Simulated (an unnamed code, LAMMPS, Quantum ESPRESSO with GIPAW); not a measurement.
# B16K2O25: predicting 39K parameters site by site

The model is a borate glass of 43 atoms, B16K2O25, relaxed by DFT.

```
B K O
1.0
     8.66811   -2.81888   -0.70325
    -2.81888    9.34960    1.02566
    -0.70325    1.02566    7.59384
B K O
16 2 25
Direct
  0.59146 0.21188 0.55379
  0.51550 0.73038 0.88024
  0.76506 0.22973 0.01486
  0.79403 0.32167 0.31708
  0.86085 0.79336 0.34459
  0.59749 0.52328 0.09882
  0.06553 0.36942 0.90085
  0.73171 0.52263 0.58441
  0.93646 0.69967 0.11561
  0.23324 0.32062 0.50486
  0.54014 0.01162 0.85136
  0.27844 0.55855 0.64896
  0.28682 0.36111 0.17343
  0.04650 0.98732 0.53196
  0.08584 0.58319 0.36604
  0.95969 0.73785 0.77275
  0.54395 0.88671 0.35008
  0.25721 0.11659 0.93748
  0.26852 0.40395 0.63740
  0.08170 0.68020 0.20571
  0.24183 0.63823 0.47180
  0.90204 0.93858 0.40514
  0.58301 0.11594 0.97548
  0.51757 0.05699 0.66946
  0.16741 0.14836 0.56145
  0.73502 0.63149 0.42948
  0.83233 0.29479 0.16974
  0.87868 0.26700 0.89348
  0.26491 0.39232 0.32650
  0.15538 0.31328 0.03665
  0.46200 0.68718 0.71467
  0.52095 0.86181 0.92952
  0.83010 0.57576 0.74112
  0.14743 0.50740 0.77544
  0.98652 0.78685 0.93020
  0.94060 0.82337 0.19962
  0.62982 0.20589 0.39128
  0.06952 0.86258 0.63660
  0.58001 0.65696 0.02207
  0.44130 0.36972 0.15718
  0.93017 0.42936 0.42476
  0.61288 0.34892 0.59582
  0.75652 0.53754 0.12482
```

Atoms are numbered through the whole cell, in this order.

| atom | surroundings | mean bond (Å) |
| --- | --- | --- |
| K17 | K[8] | 3.062 |
| K18 | K[8] | 2.987 |

Q: Estimate the NMR parameters of these atoms (PBE; GIPAW shieldings, PAW field gradients).

σ_iso holds no macroscopic shape term. C_Q is for 39K.

| atom | σ_iso (ppm) | span (ppm) | C_Q (MHz) | η_Q |
| --- | --- | --- | --- | --- |
| K17 | 1235.9 | 37.4 | -3.40 | 0.02 |
| K18 | 1228.4 | 26.0 | -2.48 | 0.25 |

A cell this small, quenched at 100 K/ps, samples local units but gives no reliable shares of them. Strain and the lack of motion tend to raise the couplings of tetrahedral and modifier sites above measured ones. The response used a single k-point, (¼, ¼, ¼). In tests on three oxide cells of about 25 atoms that left errors of 1 to 3.5 ppm on Si and Al, under 1 ppm on B, Li and H and 5 to 12 ppm on O (r.m.s., against a shifted 2×2×2 mesh); other nuclei were not tested. Spans missed by up to 10 ppm on Si and Al and by tens of ppm on O, so none are given for anions.

Simulated data, not a measurement (program: the unnamed code and Quantum ESPRESSO with GIPAW).

Measured cost of this study's runs, whether or not they are used above (PBE, K2B16O25, 43 atoms), on shared hosts:

| program | run | k-mesh | cutoff | hardware | wall time |
| --- | --- | --- | --- | --- | --- |
| unnamed code | SCF and fields at the nuclei | 2×2×2 | 420 eV | 8 threads of Arm Neoverse N1 | 21 s |

Each time is that of one step. Some steps read the files of earlier runs, which need not all be listed here.

[Logs are printed without paths, hosts, clocks, repeated set-up lines and the standing remarks that a program may print on its own settings, such as how far it seeks lower states.]

[Hosts, paths, dates, database ids (printed as entryN), source tags and the programs' standing remarks are cut or masked in the printed files.]

[Where a shifted k mesh is named, it is that of the shielding runs; field gradients and relaxations by the unnamed code can have run on the unshifted mesh.]

[This study's Quantum ESPRESSO runs used a patched development version (8.0dev).]
